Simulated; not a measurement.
## I(V) of Au(100) / 1 layer LiF / Au(100)

How does Au(100) / 1 layer LiF / Au(100) conduct as the bias rises, and where does the voltage fall?

Program: an electronic-structure code. Level of theory: plane-wave DFT, PBE+D3(BJ), PAW files; relaxation of a short slab with its lowest layers held; PAW set soft_1, in the first sound run; inputs show where later runs differ. Results are calculated unless marked as measured.

### 1. The structure

The cell holds 10 atoms: 8 Au, 1 F and 1 Li. Its edges and angles: a = 2.884 Å, b = 2.884 Å, c = 33.035 Å, α = 90.0°, β = 90.0°, γ = 90.0°. It derives from LiF and Au. Vacuum lies along c.

### 2. Relaxation of a short slab

The distances at the junction aren't known in advance. A short slab of four layers a side finds them cheaply; its lowest layers are held. D3(BJ) dispersion is added in case the barrier binds weakly; it also acts between the metal's atoms, where it tends to overbind.

File input.yaml:

```yaml
crystal:
  lattice:
    - [2.8837582304, 0.0, 0.0]
    - [0.0, 2.8837582304, 0.0]
    - [0.0, 0.0, 33.03475]
  atoms:
    - { symbol: Au, position: [0.5, 0.5, 0.1816269232] }
    - { symbol: Au, position: [0.0, 0.0, 0.2433535898] }
    - { symbol: Au, position: [0.5, 0.5, 0.3050802564] }
    - { symbol: Au, position: [0.0, 0.0, 0.366806923] }
    - { symbol: F, position: [0.0, 0.0, 0.4545932692] }
    - { symbol: Li, position: [0.5, 0.5, 0.4545932692] }
    - { symbol: Au, position: [0.0, 0.0, 0.5423796154] }
    - { symbol: Au, position: [0.5, 0.5, 0.604106282] }
    - { symbol: Au, position: [0.0, 0.0, 0.6658329486] }
    - { symbol: Au, position: [0.5, 0.5, 0.7275596153] }
kpoints:
  mp_grid: { grid: [9, 9, 1] }
hamiltonian:
  xc: pbe
  dispersion: d3bj
  pseudopotentials: { kind: paw, paw: { folder: soft_1 } }
scf:
  occupations: { method: fermi_dirac, width: 0.1 }
relax:
  f_tol: 0.03
  max_steps: 80
  constraints: [{ sites: [0, 1] }]
output:
  write_potential: true
  write_density: true
  volumetric_format: npy
```

The run is started by

```sh
dft run input.yaml --threads 4 --pin off --max-ram 15360MiB --backend cpu --events-out ev --progress --plain --runs-dir out
```

Numbers of over 12 decimals in the logs are rounded to 6 here.

Output:

```text
Warning: crystal.symmetry: narrowed to the stabiliser of the relax constraints — unitary ops 16 → 8; lowered at sites 0, 1, 8, 9 (the operations that carried what is held of a site onto what its image site leaves free; the constrained walk keeps no symmetry that its constraints do not admit)
Engine: dft, aarch64-unknown-linux-gnu
Pseudopotentials: kind: paw
Pseudopotential: Au, paw, valence charge 19, recommended cutoff 420 eV (normal), soft_1/Au.paw
Pseudopotential: F, paw, valence charge 7, recommended cutoff 420 eV (normal), soft_1/F.paw
Pseudopotential: Li, paw, valence charge 3, recommended cutoff 420 eV (normal), soft_1/Li.paw
Functional definition: PBE
  parameter kappa = 0.804
  parameter beta = 0.066725
  exchange = pbe_x(kappa = kappa, mu = beta*pi^2/3)
  correlation = pbe_c(beta = beta)
Crystal: 10 atoms, lattice volume = 274.719 Å³
Basis set: ecut = 420 eV, 5339 PW (Γ), exchange–correlation on 40×40×450 points (8 copies of the dense FFT grid, shifted against one another)
Bands: 98, of which v1, the nominal top of the filled ones, is band 81 counted from 1 (80 counted from 0)
Symmetry: 8 space group operations
k-points: 15 of 81
Non-local potential: Au, projectors of the file, l = 0: 3, l = 1: 2, l = 2: 2, l = 3: 1
Non-local potential: F, projectors of the file, l = 0: 2, l = 1: 2, l = 2: 1
Non-local potential: Li, projectors of the file, l = 0: 3, l = 1: 2, l = 2: 1
PAW form: soft (Blöchl's): semilocal exchange-correlation on the pseudo side does not see the compensation charge
PAW one-centre angular grid: Au, 590 points (default); XC on 64 Gauss nodes
PAW one-centre angular grid: F, 110 points (default); XC on 64 Gauss nodes
PAW one-centre angular grid: Li, 110 points (default); XC on 96 Gauss nodes
Initial density: superposition of atomic densities (neutral atoms: chi_scale 0, normalization atom)
Initial wavefunctions: pseudopotential atomic-orbital guess
Functional: x = pbe(κ = 0.804, μ = 0.219515), c = pbe(β = 0.066725)
SCF iter   1: F=—  HF=-106232.344581 eV  |F-HF|=—  |Δ(HF+E_count)|=         —  Δρ=6.19e-2  dr2=2.12e1  ethr=3.10e-3  ⟨swp⟩=6.5  Hψ=5717  notcnv=0  defer=43
preconditioner: auto → LDOS  [metal: Δε(μ)=0.105 eV  Ē_g=8.962 eV  σ=0.100 eV  W_gap=0.25  n_scr=78 (ndim 8)  ℏωp=21.7 eV  f_vac=0.365  D(μ)=3.77/eV (n_scr^D=16)  β→1.0]
SCF iter   2: F=—  HF=-106230.706783 eV  |F-HF|=—  |Δ(HF+E_count)|=    1.64e0  Δρ=6.23e-2  dr2=8.60e0  ethr=3.10e-3  ⟨swp⟩=3.6  Hψ=3318  notcnv=0  defer=102
SCF iter   3: F=—  HF=-106228.384516 eV  |F-HF|=—  |Δ(HF+E_count)|=    2.32e0  Δρ=1.48e-2  dr2=5.26e-1  ethr=3.10e-3  ⟨swp⟩=2.4  Hψ=2731  notcnv=0  defer=117
SCF iter   4: F=—  HF=-106228.243148 eV  |F-HF|=—  |Δ(HF+E_count)|=   1.41e-1  Δρ=3.17e-3  dr2=3.49e-2  ethr=3.25e-4  ⟨swp⟩=2.1  Hψ=2473  notcnv=0  defer=111
SCF iter   5: F=—  HF=-106228.236339 eV  |F-HF|=—  |Δ(HF+E_count)|=   6.81e-3  Δρ=8.95e-4  dr2=2.56e-3  ethr=2.15e-5  ⟨swp⟩=2.1  Hψ=2322  notcnv=0  defer=107
SCF iter   6: F=—  HF=-106228.236371 eV  |F-HF|=—  |Δ(HF+E_count)|=   3.27e-5  Δρ=2.87e-4  dr2=6.52e-4  ethr=1.58e-6  ⟨swp⟩=2.5  Hψ=2365  notcnv=0  defer=107
SCF iter   7: F=—  HF=-106228.236414 eV  |F-HF|=—  |Δ(HF+E_count)|=   4.24e-5  Δρ=8.36e-5  dr2=1.39e-4  ethr=4.03e-7  ⟨swp⟩=2.0  Hψ=2074  notcnv=0  defer=107
SCF iter   8: F=-106228.236416 eV  HF=-106228.236424 eV  |F-HF|=8.12e-6  |Δ(HF+E_count)|=   1.03e-5  Δρ=4.27e-5  dr2=1.05e-5  ethr=1.39e-8  ⟨swp⟩=10.9  Hψ=12585  notcnv=0
SCF 1 converged in 8 iterations: F = -106228.236416 eV  dr2 = 1.05e-5
  greatest PAW one-centre occupation: 1.000 electrons in one spin orbital (limit 2), on the Au atom at site 7 (counted from 0), in its partial waves of l = 0
relax step   1: F+E_penalty+E_count = -106228.23641607 eV  Δ(F+E_penalty+E_count) = +0.000e0 eV  max|allowed force component| = 2.122e-1 eV/Å  Δτ_max = 0.0000 Å  (8 SCF iters, dr2 threshold 2.25e-5 eV, accepted)
Initial density: handed on by an earlier stage of this run
Initial wavefunctions: those handed on with the density
iter 1 solved again at ethr=1.83e-4 eV; its pass at ethr=3.10e-3 eV (dr2=2.97e-1 eV) is discarded
SCF iter   1: F=—  HF=-106228.277950 eV  |F-HF|=—  |Δ(HF+E_count)|=         —  Δρ=6.81e-3  dr2=2.94e-1  ethr=1.83e-4  ⟨swp⟩=1.3  Hψ=5443  notcnv=0  defer=99
preconditioner: auto → LDOS  [metal: Δε(μ)=0.062 eV  Ē_g=9.748 eV  σ=0.100 eV  W_gap=0.15  n_scr=78 (ndim 8)  ℏωp=22.0 eV  f_vac=0.366  D(μ)=2.57/eV (n_scr^D=12)  β→1.0]
SCF iter   2: F=—  HF=-106228.276309 eV  |F-HF|=—  |Δ(HF+E_count)|=   1.64e-3  Δρ=5.30e-3  dr2=2.08e-1  ethr=1.81e-4  ⟨swp⟩=2.1  Hψ=2387  notcnv=0  defer=99
SCF iter   3: F=—  HF=-106228.235666 eV  |F-HF|=—  |Δ(HF+E_count)|=   4.06e-2  Δρ=1.32e-3  dr2=7.38e-3  ethr=1.28e-4  ⟨swp⟩=2.0  Hψ=2626  notcnv=0  defer=103
SCF iter   4: F=—  HF=-106228.234017 eV  |F-HF|=—  |Δ(HF+E_count)|=   1.65e-3  Δρ=3.31e-4  dr2=3.77e-4  ethr=4.56e-6  ⟨swp⟩=3.0  Hψ=2544  notcnv=0  defer=103
SCF iter   5: F=—  HF=-106228.233605 eV  |F-HF|=—  |Δ(HF+E_count)|=   4.12e-4  Δρ=9.21e-5  dr2=5.12e-5  ethr=2.33e-7  ⟨swp⟩=2.1  Hψ=2120  notcnv=0  defer=103
SCF iter   6: F=—  HF=-106228.233612 eV  |F-HF|=—  |Δ(HF+E_count)|=   6.96e-6  Δρ=3.51e-5  dr2=1.04e-5  ethr=3.16e-8  ⟨swp⟩=2.0  Hψ=2085  notcnv=0  defer=103
SCF iter   7: F=-106228.233612 eV  HF=-106228.233612 eV  |F-HF|=1.49e-7  |Δ(HF+E_count)|=   1.96e-7  Δρ=8.84e-6  dr2=3.39e-7  ethr=1.74e-9  ⟨swp⟩=11.1  Hψ=11317  notcnv=0
SCF 2 converged in 7 iterations: F = -106228.233612 eV  dr2 = 3.39e-7
  greatest PAW one-centre occupation: 1.000 electrons in one spin orbital (limit 2), on the Au atom at site 2 (counted from 0), in its partial waves of l = 0
relax step   2: F+E_penalty+E_count = -106228.23361197 eV  Δ(F+E_penalty+E_count) = +2.804e-3 eV  max|allowed force component| = 2.351e-1 eV/Å  Δτ_max = 0.1918 Å  (7 SCF iters, dr2 threshold 2.81e-6 eV, rejected (line search))
SCF iter   1: F=—  HF=-106228.276790 eV  |F-HF|=—  |Δ(HF+E_count)|=         —  Δρ=3.84e-3  dr2=7.91e-2  ethr=5.64e-4  ⟨swp⟩=4.1  Hψ=3351  notcnv=0  defer=109
preconditioner: auto → LDOS  [metal: Δε(μ)=0.063 eV  Ē_g=9.811 eV  σ=0.100 eV  W_gap=0.15  n_scr=78 (ndim 8)  ℏωp=22.0 eV  f_vac=0.368  D(μ)=2.74/eV (n_scr^D=14)  β→1.0]
SCF iter   2: F=—  HF=-106228.275997 eV  |F-HF|=—  |Δ(HF+E_count)|=   7.93e-4  Δρ=3.18e-3  dr2=6.37e-2  ethr=4.89e-5  ⟨swp⟩=2.1  Hψ=2721  notcnv=0  defer=107
SCF iter   3: F=—  HF=-106228.262576 eV  |F-HF|=—  |Δ(HF+E_count)|=   1.34e-2  Δρ=7.31e-4  dr2=2.57e-3  ethr=3.93e-5  ⟨swp⟩=2.0  Hψ=2250  notcnv=0  defer=107
SCF iter   4: F=—  HF=-106228.262090 eV  |F-HF|=—  |Δ(HF+E_count)|=   4.86e-4  Δρ=1.91e-4  dr2=1.73e-4  ethr=1.59e-6  ⟨swp⟩=3.5  Hψ=2770  notcnv=0  defer=107
SCF iter   5: F=—  HF=-106228.262086 eV  |F-HF|=—  |Δ(HF+E_count)|=   4.32e-6  Δρ=4.92e-5  dr2=9.04e-6  ethr=1.07e-7  ⟨swp⟩=2.1  Hψ=1968  notcnv=0  defer=107
SCF iter   6: F=—  HF=-106228.261691 eV  |F-HF|=—  |Δ(HF+E_count)|=   3.95e-4  Δρ=1.69e-5  dr2=9.16e-7  ethr=5.58e-9  ⟨swp⟩=2.2  Hψ=2154  notcnv=0  defer=107
SCF iter   7: F=—  HF=-106228.261691 eV  |F-HF|=—  |Δ(HF+E_count)|=   3.86e-7  Δρ=5.99e-6  dr2=1.41e-7  ethr=6.17e-11  ⟨swp⟩=10.5  Hψ=10559  notcnv=0
SCF iter   8: F=-106228.261692 eV  HF=-106228.261692 eV  |F-HF|=1.65e-8  |Δ(HF+E_count)|=   1.41e-7  Δρ=2.52e-6  dr2=3.00e-8  ethr=6.17e-11  ⟨swp⟩=9.7  Hψ=9798  notcnv=0
SCF 3 converged in 8 iterations: F = -106228.261692 eV  dr2 = 3.00e-8
relax step   3: F+E_penalty+E_count = -106228.26169157 eV  Δ(F+E_penalty+E_count) = -2.528e-2 eV  max|allowed force component| = 3.214e-2 eV/Å  Δτ_max = 0.0922 Å  (8 SCF iters, accepted)
[...]
relax step   4: F+E_penalty+E_count = -106228.26525940 eV  Δ(F+E_penalty+E_count) = -3.568e-3 eV  max|allowed force component| = 1.408e-2 eV/Å  Δτ_max = 0.0837 Å  (8 SCF iters, accepted)
SCF iter   1: F=—  HF=-106228.278717 eV  |F-HF|=—  |Δ(HF+E_count)|=         —  Δρ=3.35e-3  dr2=5.54e-2  ethr=3.13e-4  ⟨swp⟩=4.9  Hψ=3468  notcnv=0  defer=107
preconditioner: auto → LDOS  [metal: Δε(μ)=0.019 eV  Ē_g=9.825 eV  σ=0.100 eV  W_gap=0.05  n_scr=78 (ndim 8)  ℏωp=22.0 eV  f_vac=0.371  D(μ)=2.75/eV (n_scr^D=14)  β→1.0]
SCF iter   2: F=—  HF=-106228.276539 eV  |F-HF|=—  |Δ(HF+E_count)|=   2.18e-3  Δρ=2.68e-3  dr2=3.82e-2  ethr=3.42e-5  ⟨swp⟩=2.3  Hψ=2723  notcnv=0  defer=107
SCF iter   3: F=—  HF=-106228.267234 eV  |F-HF|=—  |Δ(HF+E_count)|=   9.31e-3  Δρ=6.22e-4  dr2=2.78e-3  ethr=2.36e-5  ⟨swp⟩=2.0  Hψ=2332  notcnv=0  defer=107
SCF iter   4: F=—  HF=-106228.266857 eV  |F-HF|=—  |Δ(HF+E_count)|=   3.77e-4  Δρ=1.63e-4  dr2=3.59e-4  ethr=1.72e-6  ⟨swp⟩=2.5  Hψ=2063  notcnv=0  defer=107
SCF iter   5: F=—  HF=-106228.266877 eV  |F-HF|=—  |Δ(HF+E_count)|=   2.03e-5  Δρ=5.96e-5  dr2=3.00e-5  ethr=2.21e-7  ⟨swp⟩=1.9  Hψ=1709  notcnv=0  defer=107
SCF iter   6: F=—  HF=-106228.266380 eV  |F-HF|=—  |Δ(HF+E_count)|=   4.97e-4  Δρ=1.44e-5  dr2=3.92e-6  ethr=1.85e-8  ⟨swp⟩=2.0  Hψ=2083  notcnv=0  defer=107
SCF iter   7: F=—  HF=-106228.266380 eV  |F-HF|=—  |Δ(HF+E_count)|=   8.23e-8  Δρ=6.35e-6  dr2=7.50e-7  ethr=2.42e-9  ⟨swp⟩=1.9  Hψ=1834  notcnv=0  defer=107
SCF iter   8: F=-106228.266380 eV  HF=-106228.266380 eV  |F-HF|=5.28e-8  |Δ(HF+E_count)|=   3.16e-8  Δρ=2.34e-6  dr2=7.12e-8  ethr=6.17e-11  ⟨swp⟩=8.5  Hψ=10930  notcnv=0
SCF 5 converged in 8 iterations: F = -106228.266380 eV  dr2 = 7.12e-8
relax step   5: F+E_penalty+E_count = -106228.26637982 eV  Δ(F+E_penalty+E_count) = -1.120e-3 eV  max|allowed force component| = 1.395e-2 eV/Å  Δτ_max = 0.0736 Å  (8 SCF iters, accepted)
NSCF: frozen V_eff on 15 k-points
the band table was solved once a step of the walk had ended and its energy, with any forces and stress, was formed, with the checks that follow a solve (7887 applications of the Hamiltonian). They found nothing against the state; the energy, forces and stress were not computed again (output.eigenvalues in the input reference)
WARN: The input density's exchange-correlation potential varies sharply where the density is thin. Do not read a vacuum level from v_tot or v_xc, or from such a field of the output density. On a cell that repeats whose density bears no net charge and no dipole along the vacuum's axis use v_es (v_loc + v_h of the components); under efield.dipole_correction with no amplitude use v_es + v_field, which holds any external [...]
SCF converged after 8 iterations
Free energy (F): -106228.266380 eV
Harris-Foulkes:  -106228.266380 eV  (|F-HF|=5.28e-8)
Internal energy: -106228.178550 eV  (E = F + TS)
E sigma→0 (E₀):  -106228.222465 eV
Entropy (-TS):   -0.087830 eV (-8.783 meV/atom)
Fermi energy:    8.137980 eV
--- Per-component energies (eV) ---
  E_band       = -3571.224723
  E_kinetic    = 4836.792871
  E_local      = -226974.839807  (includes V_loc(G=0)·N_el)
  E_nonlocal   = 852.912527
  E_hartree    = 111587.470781
  E_xc         = -1805.439409
  E_vxc        = -2197.728125  (∫ρ·V_xc dr)
  E_paw        = -78083.703369  (= ΣΔE_a)
  E_vpaw       = -3263.290359  (= ΣTr[D̂ρ^β])
  E_aug_tail   = 0.014340  (compensation charges beyond the density's cutoff)
  E_ewald      = 83363.124346
  E_disp       = -4.510831  (pairwise vdW)
  E_smearing   = -0.087830  (= −TS)
  E_closure    = -0.000000  (closes the sum)
  Σ components = -106228.266380   (vs F -106228.266380, Δ=0.00e0)
--- Forces (eV/Å), atoms counted from 1 ---
  atom   1  Au    -0.00000000     0.00000000    -0.13747430
  atom   2  Au     0.00000000     0.00000000     0.15365617
  atom   3  Au     0.00000000     0.00000000    -0.00207875
  atom   4  Au     0.00000000     0.00000000    -0.01395143
  atom   5  F      0.00000000     0.00000000    -0.00150281
  atom   6  Li     0.00000000     0.00000000    -0.00041197
  atom   7  Au     0.00000000     0.00000000     0.00775852
  atom   8  Au    -0.00000000     0.00000000     0.00122469
  atom   9  Au    -0.00000000     0.00000000    -0.00096881
  atom  10  Au     0.00000000     0.00000000    -0.00618012
  max |Σ_I F_I| component: 7.12e-5 eV/Å
--- Band table (eV; the first three rows and the last of 15) ---
  k-point 0: bands = [... 77 lower, 6.3885, 6.4033, 6.4773, 6.4773, 6.4848, 6.4848, 7.6068, 8.1736, ... 13 higher]
  k-point 1: bands = [... 77 lower, 6.2708, 6.2801, 6.2915, 6.5258, 6.5311, 6.5546, 8.1361, 8.6153, ... 13 higher]
  k-point 2: bands = [... 77 lower, 6.2956, 6.3031, 6.4637, 6.4659, 6.7518, 7.1052, 9.1468, 9.5109, ... 13 higher]
  k-point 14: bands = [... 77 lower, 9.4443, 9.4693, 10.9357, 10.9685, 11.2852, 11.3009, 12.6891, 12.7311, ... 13 higher]
--- Relaxed structure (5 steps of the walk, 4 accepted, 0 SCFs on fresh bases) ---
  F+E_penalty+E_count = -106228.26637982 eV   max|allowed force component| = 1.395e-2 eV/Å
  atoms:
    - { symbol: Au, position: [0.500000, 0.500000, 0.181627] }
    - { symbol: Au, position: [0.0, 0.0, 0.24335358981] }
    - { symbol: Au, position: [0.500000, 0.500000, 0.306363] }
    - { symbol: Au, position: [0, 0.0, 0.368849] }
    - { symbol: F, position: [0, 0.0, 0.451969] }
    - { symbol: Li, position: [0.500000, 0.500000, 0.452001] }
    - { symbol: Au, position: [0, 0.0, 0.535072] }
    - { symbol: Au, position: [0.500000, 0.500000, 0.597512] }
    - { symbol: Au, position: [0, 0.0, 0.660419] }
    - { symbol: Au, position: [0.500000, 0.500000, 0.723164] }
```

Elapsed: 49 s, on 4 threads of Arm Neoverse V2, shared host; peak memory 0.96 GiB.

The steps of the relaxation:

| step | energy less that of the first step (eV) | largest force component (eV/Å) |
| --- | --- | --- |
| 1 | 0.0000 | 0.2122 |
| 2 | 0.0028 | 0.2351 |
| 3 | -0.0253 | 0.0321 |
| 4 | -0.0288 | 0.0141 |
| 5 | -0.0300 | 0.0140 |

Relaxation step 2 was tried and not accepted.

The atoms that moved most (Å):

| atom | dx | dy | dz | length |
| --- | --- | --- | --- | --- |
| Au7 | 0.000 | 0.000 | -0.241 | 0.241 |
| Au8 | 0.000 | 0.000 | -0.218 | 0.218 |
| Au9 | 0.000 | 0.000 | -0.179 | 0.179 |
| Au10 | 0.000 | 0.000 | -0.145 | 0.145 |
| F5 | 0.000 | 0.000 | -0.087 | 0.087 |
| Li6 | 0.000 | 0.000 | -0.086 | 0.086 |
| Au4 | 0.000 | 0.000 | 0.067 | 0.067 |
| Au3 | 0.000 | 0.000 | 0.042 | 0.042 |

This step gave:

- free energy: -106228.2664 eV
- energy at zero smearing: -106228.2225 eV
- Fermi energy: 8.138 eV

The largest force component on a free atom ends at 0.014 eV/Å, under the tolerance of 0.03, after 5 steps.

[end of part 1 of 2]

[Logs are printed without paths, hosts, clocks, repeated set-up lines and the standing remarks that a program may print on its own settings, such as how far it seeks lower states.]

[Hosts, paths, dates, database ids (printed as entryN), source tags and the programs' standing remarks are cut or masked in the printed files.]
